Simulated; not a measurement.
Records of electronic-structure calculations.

**NiTe2 monolayer (1T): phonons and vibrational spectra**

The cell holds 3 atoms: 1 Ni and 2 Te. Its edges and angles: a = 3.701 Å, b = 3.701 Å, c = 30.424 Å, α = 90.0°, β = 90.0°, γ = 120.0°. It derives from NiTe2. Vacuum lies along c.

| Item | Value |
| --- | --- |
| method | DFT PBEsol, scalar-relativistic, plane waves, PAW; PAW set soft_1 |
| program | unnamed code |
| settings of one run | cutoff 420 eV, 20×20×1 k-mesh, 4×4×1 q-mesh, Methfessel-Paxton occupations, smearing width 0.2 eV, PAW set soft 1 |
| cost | 5 runs, 17 min in all on 8 threads of Arm Neoverse V2, shared host (the runs of this entry) |
| notes | This run has no spin polarisation, although Ni can carry a moment. Values taken over the cell’s volume include its vacuum. The program’s warnings: symmetry narrowed by fft grid. With no gap, or one that is small against the smearing, the frequencies hang on the k mesh and the smearing, most of all near Kohn anomalies. The phonon runs are without spin polarisation, although Ni often carries a moment. In a sheet or slab the interpolated bending branch near Γ is rough, since the rotational sum rule isn’t imposed. Spin-orbit coupling is left out, which can matter for the heavy elements here. The PAW files were made for PBE and serve the other functionals too. The starting cell was built on a prototype and not taken from a measurement. These are harmonic frequencies at zero temperature: anharmonic shifts, linewidths and thermal expansion are left out. |
| space group after relaxation (within 0.01 Å) | P-3m1 |
| area per atom | 3.96 Å² |
| electronic character | no gap on this mesh |
| highest optical mode at the zone centre (no LO-TO term) | 245 cm⁻¹ |
| lowest optical zone-centre mode | 108 cm⁻¹ |
| lowest mode on the q mesh (acoustic modes at Γ apart) | 27.1 cm⁻¹ |
| highest frequency on the path or at a solved wavevector | 247 cm⁻¹ |
| zero-point energy per atom | 25.3 meV |
| heat capacity at 300 K | 23.8 J/(mol atoms K) |
| vibrational entropy at 300 K | 41.1 J/(mol atoms K) |
| imaginary modes on the 4×4×1 q mesh | none |

The structure is a minimum as far as tested: no mode is imaginary at the 4 irreducible wavevectors of the 4×4×1 mesh, and the softest away from the acoustic zeros lies at 27 cm⁻¹. The optical modes at Γ span 108 to 245 cm⁻¹.

[Hosts, paths, dates, database ids (printed as entryN), source tags and the programs' standing remarks are cut or masked in the printed files.]
